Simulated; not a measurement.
# linear Fe chain: one bond drawn out, part 2 of 5

How fast does the current decay across a gap in a linear Fe chain?

DFT RPBE, plane waves, PAW; relaxation of a chain's period (the session's first sound run).

So far. Step 2 (Relaxing the period): The cell's length comes to 2.326 Å with an absolute moment of 3.40 μB a cell.

## 3. Bands of the perfect wire

This step: DFT RPBE, plane waves, PAW; channels and complex bands of a perfect chain.

At the relaxed period the Bloch states of the perfect chain are found at each energy: those that move forward count the open channels, and those that decay describe how a disturbance dies away inside the wire itself. An energy step of 0.035 eV is under the 0.039 eV that the program asks for its thermal average at 300 K.

input.yaml

```yaml
crystal:
  lattice:
    - [7.5, 0.0, 0.0]
    - [0.0, 7.5, 0.0]
    - [0.0, 0.0, 2.3261157881]
  atoms:
    - { symbol: Fe, position: [0.5, 0.5, 0.0], spin: 3.05 }
magnetization:
  spin_polarized: true
kpoints:
  mp_grid: { grid: [1, 1, 35] }
scf:
  occupations: { method: fermi_dirac, width: 0.05 }
hamiltonian:
  xc: rpbe
output:
  transmission:
    e_range: [-2, 2]
    de: 0.035
    kmesh: [1, 1]
    reduced_basis: true
    leads: [[0, 0]]
```

The run is started by

```console
$ dft run input.yaml --threads 4 --pin off --max-ram 8192MiB --backend cpu --events-out ev --progress --plain --runs-dir out
```

Numbers of over 12 decimals in the logs are rounded to 6 here.

What it wrote:

```text
[...]
Crystal: 1 atoms, lattice volume = 130.844 Å³
Basis set: ecut = 420 eV, 2527 PW (Γ)
Bands: 14, of which v1, the nominal top of the filled ones, is band 8 counted from 1 (7 counted from 0)
Symmetry: 16 space group operations
[...]
k-points: 18 of 35
[...]
Starting moments: Σ|m| = 3.05 μB on 1 of 1 site
[...]
SCF iter   1: F=—  HF=-4481.699404 eV  |F-HF|=—  |Δ(HF+E_count)|=         —  Δρ=2.82e-2 (↑2.82e-2 ↓1.98e-2)  dr2=1.27e0  dr2_m=4.68e-1  M=3.431 μB ∫|m|=3.442 μB  β_m=0.30  ethr=3.10e-3  ⟨swp⟩=5.4  Hψ=2838  notcnv=0
[...]
SCF iter  10: F=-4482.404624 eV  HF=-4482.404624 eV  |F-HF|=1.29e-8  |Δ(HF+E_count)|=   2.34e-7  Δρ=2.36e-6 (↑9.10e-7 ↓2.36e-6)  dr2=3.94e-9  dr2_m=1.64e-9  M=3.336 μB ∫|m|=3.357 μB  ethr=1.96e-10  ⟨swp⟩=3.9  Hψ=2309  notcnv=0
SCF 1 converged in 10 iterations: F = -4482.404624 eV  dr2 = 3.94e-9
[...]
transmission: 6 of 36 steps passed
transmission: 9 of 36 steps passed
[...]
transmission: 36 of 36 steps passed
SCF converged after 10 iterations
Magnetization: 3.3362 μB (9.6681 up, 6.3319 down)
Absolute magnetization: 3.3574 μB (∫|ρ↑−ρ↓|, with the PAW one-centre terms)
[...]
Per-site moments (μB) at R_I (Å): [(3.022965, 0.959523)]
Free energy (F): -4482.404624 eV
[...]
Internal energy: -4482.385442 eV  (E = F + TS)
E sigma→0 (E₀):  -4482.395033 eV
Entropy (-TS):   -0.019182 eV (-19.182 meV/atom)
Fermi energy:    -1.719650 eV
[...]
--- Band table (eV; the first three rows and the last of 36) ---
  k-point 0 ↑: bands = [... 4 lower, -6.3632, -5.0726, -4.8208, -4.3470, -2.9594, -2.9594, -0.3580, -0.3580, ... 2 higher]
  k-point 1 ↑: bands = [... 4 lower, -6.3327, -5.0690, -4.8170, -4.3336, -2.9908, -2.9908, -0.3171, -0.3171, ... 2 higher]
  k-point 2 ↑: bands = [... 4 lower, -6.2417, -5.0582, -4.8058, -4.2934, -3.0797, -3.0797, -0.1991, -0.1991, ... 2 higher]
  k-point 17 ↓: bands = [... 4 lower, -2.8710, -2.8710, -1.1248, -0.6637, 0.0259, 1.5735, 5.7225, 7.2445, ... 2 higher]
--- Transmission ---
  basis      : 497 plane waves across, 3 finite elements along
  points     : 1, standing for a mesh of 1 x 1
  filling    : by the input's occupations and mesh, since the crystals that have channels conduct as metals do. If one of these is a semiconductor, that mesh has misplaced its level
  energies   : 115 from -2.000000 to 1.990000 eV about the Fermi level, 0.035000 eV apart; the leads are filled to 0.000000 eV, and channels, transmission and decay are at -0.005000 eV
  crystal 0  : Fe1, at the sites [0, 0], period 2.3261 Å: whole cells are its period
    offset         : up to 0.0000 Å between an atom of the period and one for which it stands
    filled         : 13.2 meV over the level at which it is neutral
    channels       : 1.000000e0 up, 5.000000e0 down
    conductance    : 4.1290e14 S/m² at 300 K; may be off by some 0.0 % by where its bands' edges are placed, 0.1 % from the distance to neutral
```

It took 20 s on 4 threads of Arm Neoverse V1, shared host; peak memory 0.46 GiB; 69 s of CPU time.

Numbers from this step:

- energy at zero smearing: -4482.3950 eV
- total moment: 3.336 μB
- absolute moment: 3.357 μB
- channels at the energy nearest the Fermi level, spin up: 1
- channels at the energy nearest the Fermi level, spin down: 5
- conductance of the lead as this run defines it: 2.998 G₀
- band gap: 0 eV

Open channels of the lead against energy, zero at the Fermi level:

| energy (eV) | spin up | spin down |
| --- | --- | --- |
| -2.000 | 4 | 1 |
| -1.895 | 4 | 1 |
| -1.790 | 4 | 1 |
| -1.685 | 4 | 1 |
| -1.615 | 4 | 1 |
| -1.510 | 4 | 1 |
| -1.405 | 4 | 1 |
| -1.300 | 3 | 1 |
| -1.195 | 1 | 1 |
| -1.090 | 1 | 3 |
| -0.985 | 1 | 3 |
| -0.915 | 1 | 3 |
| -0.810 | 1 | 3 |
| -0.705 | 1 | 3 |
| -0.600 | 1 | 3 |
| -0.495 | 1 | 4 |
| -0.390 | 1 | 4 |
| -0.285 | 1 | 4 |
| -0.215 | 1 | 4 |
| -0.110 | 1 | 5 |
| -0.005 | 1 | 5 |
| 0.100 | 1 | 5 |
| 0.205 | 1 | 5 |
| 0.310 | 1 | 5 |
| 0.415 | 1 | 6 |
| 0.485 | 1 | 6 |
| 0.590 | 1 | 6 |
| 0.695 | 1 | 5 |
| 0.800 | 1 | 5 |
| 0.905 | 1 | 5 |
| 1.010 | 1 | 5 |
| 1.115 | 1 | 4 |
| 1.185 | 1 | 4 |
| 1.290 | 1 | 4 |
| 1.395 | 3 | 4 |
| 1.500 | 3 | 4 |
| 1.605 | 3 | 4 |
| 1.710 | 3 | 2 |
| 1.815 | 3 | 1 |
| 1.885 | 3 | 3 |

Spin up; the slowest values at each energy, most degenerate partners merged, listed up to 1.5 1/Å. Im kz of the slowest decaying states against energy, zero at the Fermi level:

| energy (eV) | decay 1 (Å⁻¹) | decay 2 (Å⁻¹) | decay 3 (Å⁻¹) | decay 4 (Å⁻¹) |
| --- | --- | --- | --- | --- |
| -2.000 | 0.838 | 0.966 | 1.19 | 1.20 |
| -1.790 | 0.933 | 1.04 | 1.17 | 1.18 |
| -1.615 | 0.997 | 1.09 | 1.15 | 1.16 |
| -1.405 | 1.06 | 1.12 | 1.15 | 1.15 |
| -1.195 | 0.0908 | 0.255 | 1.10 | 1.12 |
| -0.985 | 0.205 | 0.368 | 1.07 | 1.11 |
| -0.810 | 0.254 | 0.438 | 1.04 | 1.10 |
| -0.600 | 0.292 | 0.505 | 1.02 | 1.08 |
| -0.390 | 0.315 | 0.560 | 0.987 | 1.06 |
| -0.215 | 0.325 | 0.601 | 0.962 | 1.05 |
| -0.005 | 0.329 | 0.643 | 0.932 | 1.04 |
| 0.205 | 0.324 | 0.681 | 0.900 | 1.02 |
| 0.415 | 0.311 | 0.715 | 0.866 | 1.01 |
| 0.590 | 0.292 | 0.740 | 0.838 | 0.998 |
| 0.800 | 0.260 | 0.768 | 0.802 | 0.985 |
| 1.010 | 0.214 | 0.765 | 0.794 | 0.955 |
| 1.185 | 0.156 | 0.733 | 0.814 | 0.929 |
| 1.395 | 0.692 | 0.836 | 0.896 | 0.950 |
| 1.605 | 0.648 | 0.857 | 0.863 | 0.937 |
| 1.815 | 0.602 | 0.828 | 0.876 | 0.924 |

Spin down; the slowest values at each energy, most degenerate partners merged, listed up to 1.5 1/Å. Im kz of the slowest decaying states against energy, zero at the Fermi level:

| energy (eV) | decay 1 (Å⁻¹) | decay 2 (Å⁻¹) | decay 3 (Å⁻¹) | decay 4 (Å⁻¹) |
| --- | --- | --- | --- | --- |
| -2.000 | 0.592 | 0.710 | 1.08 | 1.18 |
| -1.790 | 0.517 | 0.662 | 1.03 | 1.14 |
| -1.615 | 0.443 | 0.618 | 0.991 | 1.10 |
| -1.405 | 0.329 | 0.559 | 0.937 | 1.06 |
| -1.195 | 0.133 | 0.492 | 0.875 | 1.01 |
| -0.985 | 0.412 | 0.803 | 0.953 | 1.08 |
| -0.810 | 0.328 | 0.732 | 0.902 | 1.05 |
| -0.600 | 0.175 | 0.626 | 0.832 | 1.03 |
| -0.390 | 0.479 | 0.749 | 1.01 | 1.05 |
| -0.215 | 0.274 | 0.664 | 0.984 | 1.03 |
| -0.005 | 0.532 | 0.959 | 0.999 | 1.19 |
| 0.205 | 0.321 | 0.933 | 0.969 | 1.16 |
| 0.415 | 0.908 | 0.938 | 1.13 | 1.32 |
| 0.590 | 0.888 | 0.911 | 1.11 | 1.30 |
| 0.800 | 0.434 | 0.863 | 0.878 | 1.08 |
| 1.010 | 0.596 | 0.840 | 0.843 | 1.05 |
| 1.185 | 0.345 | 0.692 | 0.813 | 0.822 |
| 1.395 | 0.539 | 0.775 | 0.783 | 0.801 |
| 1.605 | 0.664 | 0.735 | 0.783 | 0.857 |
| 1.815 | 0.0369 | 0.131 | 0.693 | 0.758 |

Site moment by atom:

| atom | site moment (μB) |
| --- | --- |
| Fe1 | 3.02 |

By hand: the program gives 4.1290 × 10^14 S/m² over the cell's cross-section of 56.25 Å² = 5.625 × 10^-19 m², so one cell conducts 2.323 × 10^-4 S. Divided by G0 = 2e²/h = 7.748 × 10^-5 S this is 3.00 G0, a resistance of 4.31 kΩ.

At the computed energy nearest the Fermi level there are 1 spin-up and 5 spin-down channels, and the thermal average gives 3.00 G₀.

## 4. Transmission between the leads, stretch of the bond -0.2 Å

This step: DFT RPBE, plane waves, PAW; transmission of a junction in a chain.

System of this step: linear Fe chain. The cell holds 12 atoms: 12 Fe. Its edges and angles: a = 7.500 Å, b = 7.500 Å, c = 27.713 Å, α = 90.0°, β = 90.0°, γ = 90.0°. Vacuum lies along a and b. The structure's axis is c.

The cell is now read as a scatterer between two semi-infinite leads, named by two sites one period apart. The scattering states in its self-consistent potential are matched to the leads' states at each energy. One point across is taken, as for a wire in vacuum.

input.yaml

```yaml
crystal:
  lattice:
    - [7.5, 0.0, 0.0]
    - [0.0, 7.5, 0.0]
    - [0.0, 0.0, 27.7133894568]
  atoms:
    - { symbol: Fe, position: [0.5, 0.5, 0.0], spin: 3.05 }
    - { symbol: Fe, position: [0.5, 0.5, 0.083934727], spin: 3.05 }
    - { symbol: Fe, position: [0.5, 0.5, 0.167869455], spin: 3.05 }
    - { symbol: Fe, position: [0.5, 0.5, 0.251804182], spin: 3.05 }
    - { symbol: Fe, position: [0.5, 0.5, 0.335738909], spin: 3.05 }
    - { symbol: Fe, position: [0.5, 0.5, 0.419673637], spin: 3.05 }
    - { symbol: Fe, position: [0.5, 0.5, 0.496391636], spin: 3.05 }
    - { symbol: Fe, position: [0.5, 0.5, 0.580326363], spin: 3.05 }
    - { symbol: Fe, position: [0.5, 0.5, 0.664261091], spin: 3.05 }
    - { symbol: Fe, position: [0.5, 0.5, 0.748195818], spin: 3.05 }
    - { symbol: Fe, position: [0.5, 0.5, 0.832130545], spin: 3.05 }
    - { symbol: Fe, position: [0.5, 0.5, 0.916065273], spin: 3.05 }
magnetization:
  spin_polarized: true
kpoints:
  mp_grid: { grid: [1, 1, 5] }
scf:
  occupations: { method: fermi_dirac, width: 0.05 }
hamiltonian:
  xc: rpbe
output:
  transmission:
    e_range: [-2, 2]
    de: 0.035
    kmesh: [1, 1]
    reduced_basis: true
    leads: [[11, 0]]
  dos: { projected: true, e_range: [-4, 3] }
  write_potential: true
  write_density: true
  volumetric_format: npy
```

What it wrote:

```text
[...]
Crystal: 12 atoms, lattice volume = 1558.878 Å³
Basis set: ecut = 420 eV, 30437 PW (Γ)
Bands: 138, of which v1, the nominal top of the filled ones, is band 96 counted from 1 (95 counted from 0)
Symmetry: 16 space group operations
[...]
k-points: 3 of 5
[...]
Starting moments: Σ|m| = 36.6 μB on 12 of 12 sites
[...]
SCF iter   1: F=—  HF=-53779.042088 eV  |F-HF|=—  |Δ(HF+E_count)|=         —  Δρ=2.97e-2 (↑2.97e-2 ↓2.00e-2)  dr2=1.78e1  dr2_m=5.74e0  M=41.345 μB ∫|m|=41.477 μB  β_m=0.30  ethr=3.10e-3  ⟨swp⟩=7.7  Hψ=3124  notcnv=0  defer=27
[...]
SCF iter  17: F=-53788.797783 eV  HF=-53788.797783 eV  |F-HF|=6.67e-8  |Δ(HF+E_count)|=   1.25e-8  Δρ=1.61e-6 (↑2.27e-7 ↓1.61e-6)  dr2=7.43e-8  dr2_m=9.30e-9  M=40.201 μB ∫|m|=40.488 μB  ethr=6.20e-12  ⟨swp⟩=13.8  Hψ=3934  notcnv=0
SCF 1 converged in 17 iterations: F = -53788.797783 eV  dr2 = 7.43e-8
[...]
transmission: 70 of 420 steps passed
transmission: 105 of 420 steps passed
[...]
transmission: 420 of 420 steps passed
WARN: The output density's exchange-correlation potential varies sharply where the density is thin. Do not read a vacuum level from v_tot or v_xc, or from such a field of the output density. On a cell that repeats whose density bears no net charge and no dipole along the vacuum's axis use v_es (v_loc + v_h of the components); under efield.dipole_correction with no amplitude use v_es + v_field, which holds any externa [...]
SCF converged after 17 iterations
Magnetization: 40.2012 μB (116.1006 up, 75.8994 down)
Absolute magnetization: 40.4881 μB (∫|ρ↑−ρ↓|, with the PAW one-centre terms)
[...]
Per-site moments (μB) at R_I (Å): [(3.038849, 0.959523), (3.049188, 0.959523), (3.030452, 0.959523), (3.052310, 0.959523), (3.038271, 0.959523), (2.873597, 0.877023), (2.873597, 0.877023), (3.038271, 0.959523), (3.052310, 0.959523), (3.030452, 0.959523), (3.049188, 0.959523), (3.038849, 0.959523)]
Free energy (F): -53788.797783 eV
[...]
Internal energy: -53788.569745 eV  (E = F + TS)
E sigma→0 (E₀):  -53788.683764 eV
Entropy (-TS):   -0.228038 eV (-19.003 meV/atom)
Fermi energy:    -1.748338 eV
[...]
--- Band table (eV; the first three rows and the last of 6) ---
  k-point 0 ↑: bands = [... 92 lower, -4.2720, -4.2673, -4.2499, -4.2485, -3.9141, -3.8855, -3.7764, -3.7764, ... 38 higher]
  k-point 1 ↑: bands = [... 92 lower, -4.2446, -4.2055, -4.1920, -4.1920, -3.9933, -3.8598, -3.8598, -3.8123, ... 38 higher]
  k-point 2 ↑: bands = [... 92 lower, -4.1473, -4.0915, -4.0836, -4.0836, -4.0682, -3.9715, -3.9715, -3.9200, ... 38 higher]
  k-point 2 ↓: bands = [... 92 lower, -1.1898, -1.1517, -1.1500, -1.0615, -1.0615, -1.0578, -1.0062, -0.9395, ... 38 higher]
--- Transmission ---
  basis      : 497 plane waves across, 35 finite elements along
  points     : 1, standing for a mesh of 1 x 1
[...]
crystal 0  : Fe1, at the sites [11, 0], period 2.3261 Å, over 27.91 Å; its Hamiltonian steps by up to 13.4 meV
[...]
filled         : 8.4 meV under the level at which it is neutral
    channels       : 1.000000e0 up, 5.000000e0 down
[...]
junction   : crystal 0 to crystal 0, -0.47 to 24.92 Å
    transmission   : 9.996455e-1 up, 3.901489e0 down
    error estimate : 3.638771e-5 up, 2.051200e-3 down from the reduction of the transverse basis, at the most 1.089940e-2 at 1.920000 eV
    conductance    : 3.3345e14 S/m² at 300 K (3.3381e14 on every other energy)
    error estimate : 0.1 % from the energy spacing and 0.0 % from band edges of the leads and from resonances (wavevectors taken as independent; lower de), 0.0 % from the reduction of the transverse basis, 1.6 % from the steps of its leads' Hamiltonians or their offsets (lay more layers), 0.3 % from the distance to neutral
    resistance     : 5.1367e-6 Ω µm² beyond half of each lead's own
```

Run time: 2.2 min. Hardware: 4 threads; peak memory 4 GiB; 8.2 min of CPU time.

Numbers from this step:

| Item | Value |
| --- | --- |
| energy at zero smearing | -53788.6838 eV |
| total moment | 40.20 μB |
| absolute moment | 40.49 μB |
| transmission at the energy nearest the Fermi level, spin up | 0.9996 |
| transmission at the energy nearest the Fermi level, spin down | 3.901 |
| step of the lead's Hamiltonian | 13.4 meV |
| conductance of the lead as this run defines it | 2.994 G₀ |
| conductance of the junction | 2.421 G₀ |

Transmission against energy, zero at the Fermi level:

| energy (eV) | spin up | spin down |
| --- | --- | --- |
| -2.000 | 3.28 | 0.982 |
| -1.790 | 2.97 | 0.981 |
| -1.615 | 2.98 | 0.983 |
| -1.405 | 2.11 | 0.987 |
| -1.195 | 0.780 | 0.991 |
| -0.985 | 0.999 | 2.28 |
| -0.810 | 0.997 | 2.87 |
| -0.600 | 0.997 | 2.93 |
| -0.390 | 0.998 | 3.32 |
| -0.215 | 0.999 | 3.25 |
| -0.005 | 1.000 | 3.90 |
| 0.205 | 1.000 | 3.09 |
| 0.415 | 1.000 | 4.92 |
| 0.590 | 1.000 | 4.49 |
| 0.800 | 0.999 | 4.08 |
| 1.010 | 0.998 | 3.93 |
| 1.185 | 0.997 | 3.62 |
| 1.395 | 2.95 | 3.44 |
| 1.605 | 2.97 | 2.68 |
| 1.815 | 2.98 | 0.983 |

The open channels of the lead by energy, zero at the Fermi level:

| energy (eV) | spin up | spin down |
| --- | --- | --- |
| -2.000 | 4 | 1 |
| -1.895 | 4 | 1 |
| -1.790 | 4 | 1 |
| -1.685 | 4 | 1 |
| -1.615 | 4 | 1 |
| -1.510 | 4 | 1 |
| -1.405 | 4 | 1 |
| -1.300 | 3 | 1 |
| -1.195 | 1 | 1 |
| -1.090 | 1 | 3 |
| -0.985 | 1 | 3 |
| -0.915 | 1 | 3 |
| -0.810 | 1 | 3 |
| -0.705 | 1 | 3 |
| -0.600 | 1 | 3 |
| -0.495 | 1 | 3 |
| -0.390 | 1 | 4 |
| -0.285 | 1 | 4 |
| -0.215 | 1 | 4 |
| -0.110 | 1 | 5 |
| -0.005 | 1 | 5 |
| 0.100 | 1 | 5 |
| 0.205 | 1 | 5 |
| 0.310 | 1 | 6 |
| 0.415 | 1 | 6 |
| 0.485 | 1 | 6 |
| 0.590 | 1 | 6 |
| 0.695 | 1 | 5 |
| 0.800 | 1 | 5 |
| 0.905 | 1 | 5 |
| 1.010 | 1 | 5 |
| 1.115 | 1 | 4 |
| 1.185 | 1 | 4 |
| 1.290 | 1 | 4 |
| 1.395 | 3 | 4 |
| 1.500 | 3 | 4 |
| 1.605 | 3 | 4 |
| 1.710 | 3 | 2 |
| 1.815 | 3 | 1 |
| 1.885 | 3 | 1 |

Projected DOS an atom over height of the atomic layer and energy from the Fermi level. Layers: Fe Fe Fe Fe Fe Fe Fe Fe Fe Fe Fe Fe (hydrogen named only where alone); broadened by a Gaussian of 0.15 eV, since few k-points sample the long cell.

Values in states/eV, 22 rows by 12 columns, each cell a mean:
```
0.98 1.00 0.93 0.86 1.17 1.17 0.86 0.93 1.00 0.98 1.06 1.06
1.52 1.46 1.47 1.19 1.77 1.77 1.19 1.47 1.46 1.52 1.46 1.46
2.06 2.06 2.21 1.82 1.85 1.85 1.82 2.21 2.06 2.06 1.92 1.92
2.38 2.88 2.60 2.81 2.43 2.43 2.81 2.60 2.88 2.38 2.80 2.80
2.83 2.95 2.72 3.25 2.14 2.14 3.25 2.72 2.95 2.83 2.94 2.94
2.60 1.97 2.46 2.36 1.74 1.74 2.36 2.46 1.97 2.60 2.22 2.22
1.98 1.93 2.17 1.83 1.61 1.61 1.83 2.17 1.93 1.98 1.98 1.98
1.49 1.61 1.44 1.45 1.33 1.33 1.45 1.44 1.61 1.49 1.54 1.54
1.21 1.15 1.26 1.41 1.38 1.38 1.41 1.26 1.15 1.21 1.22 1.22
1.33 1.44 1.45 1.42 1.45 1.45 1.42 1.45 1.44 1.33 1.32 1.32
1.82 1.79 1.61 2.03 3.60 3.60 2.03 1.61 1.79 1.82 1.81 1.81
1.87 1.88 1.51 1.50 2.46 2.46 1.50 1.51 1.88 1.87 1.96 1.96
1.50 1.87 1.70 1.07 0.91 0.91 1.07 1.70 1.87 1.50 1.48 1.48
1.10 1.32 1.54 1.31 0.84 0.84 1.31 1.54 1.32 1.10 1.46 1.46
1.43 1.26 1.29 1.68 1.05 1.05 1.68 1.29 1.26 1.43 1.31 1.31
1.70 1.71 1.62 1.96 2.18 2.18 1.96 1.62 1.71 1.70 1.65 1.65
2.78 2.51 2.93 2.39 3.21 3.21 2.39 2.93 2.51 2.78 2.62 2.62
3.95 3.54 3.98 3.17 3.34 3.34 3.17 3.98 3.54 3.95 3.74 3.74
4.22 4.45 4.18 4.59 2.94 2.94 4.59 4.18 4.45 4.22 4.38 4.38
3.06 3.02 2.78 3.33 2.66 2.66 3.33 2.78 3.02 3.06 2.98 2.98
0.82 0.75 0.81 1.01 1.23 1.23 1.01 0.81 0.75 0.82 0.80 0.80
0.20 0.21 0.26 0.26 0.24 0.24 0.26 0.26 0.21 0.20 0.24 0.24
```
Columns: height of the atomic layer (Å) from 2.33 to 27.7; rows upwards: energy from the Fermi level (eV) from -3.98 to 1.47.

Site moment by atom:

| atom | site moment (μB) |
| --- | --- |
| Fe1 | 3.04 |
| Fe2 | 3.05 |
| Fe3 | 3.03 |
| Fe4 | 3.05 |
| Fe5 | 3.04 |
| Fe6 | 2.87 |
| Fe7 | 2.87 |
| Fe8 | 3.04 |
| Fe9 | 3.05 |
| Fe10 | 3.03 |
| Fe11 | 3.05 |
| Fe12 | 3.04 |

By hand: the program gives 3.3345 × 10^14 S/m² over the cell's cross-section of 56.25 Å² = 5.625 × 10^-19 m², so one cell conducts 1.876 × 10^-4 S. Divided by G0 = 2e²/h = 7.748 × 10^-5 S this is 2.42 G0, a resistance of 5.33 kΩ.

The conductance is 2.42 G₀, with 1 spin-up and 5 spin-down channels open in the lead. The lead's Hamiltonian steps by 13.4 meV, which the program lets pass, though it counts in the error estimate.

(Part 2 of 5 ends here.)

[Logs are printed without paths, hosts, clocks, repeated set-up lines and the standing remarks that a program may print on its own settings, such as how far it seeks lower states.]

[Hosts, paths, dates, database ids (printed as entryN), source tags and the programs' standing remarks are cut or masked in the printed files.]
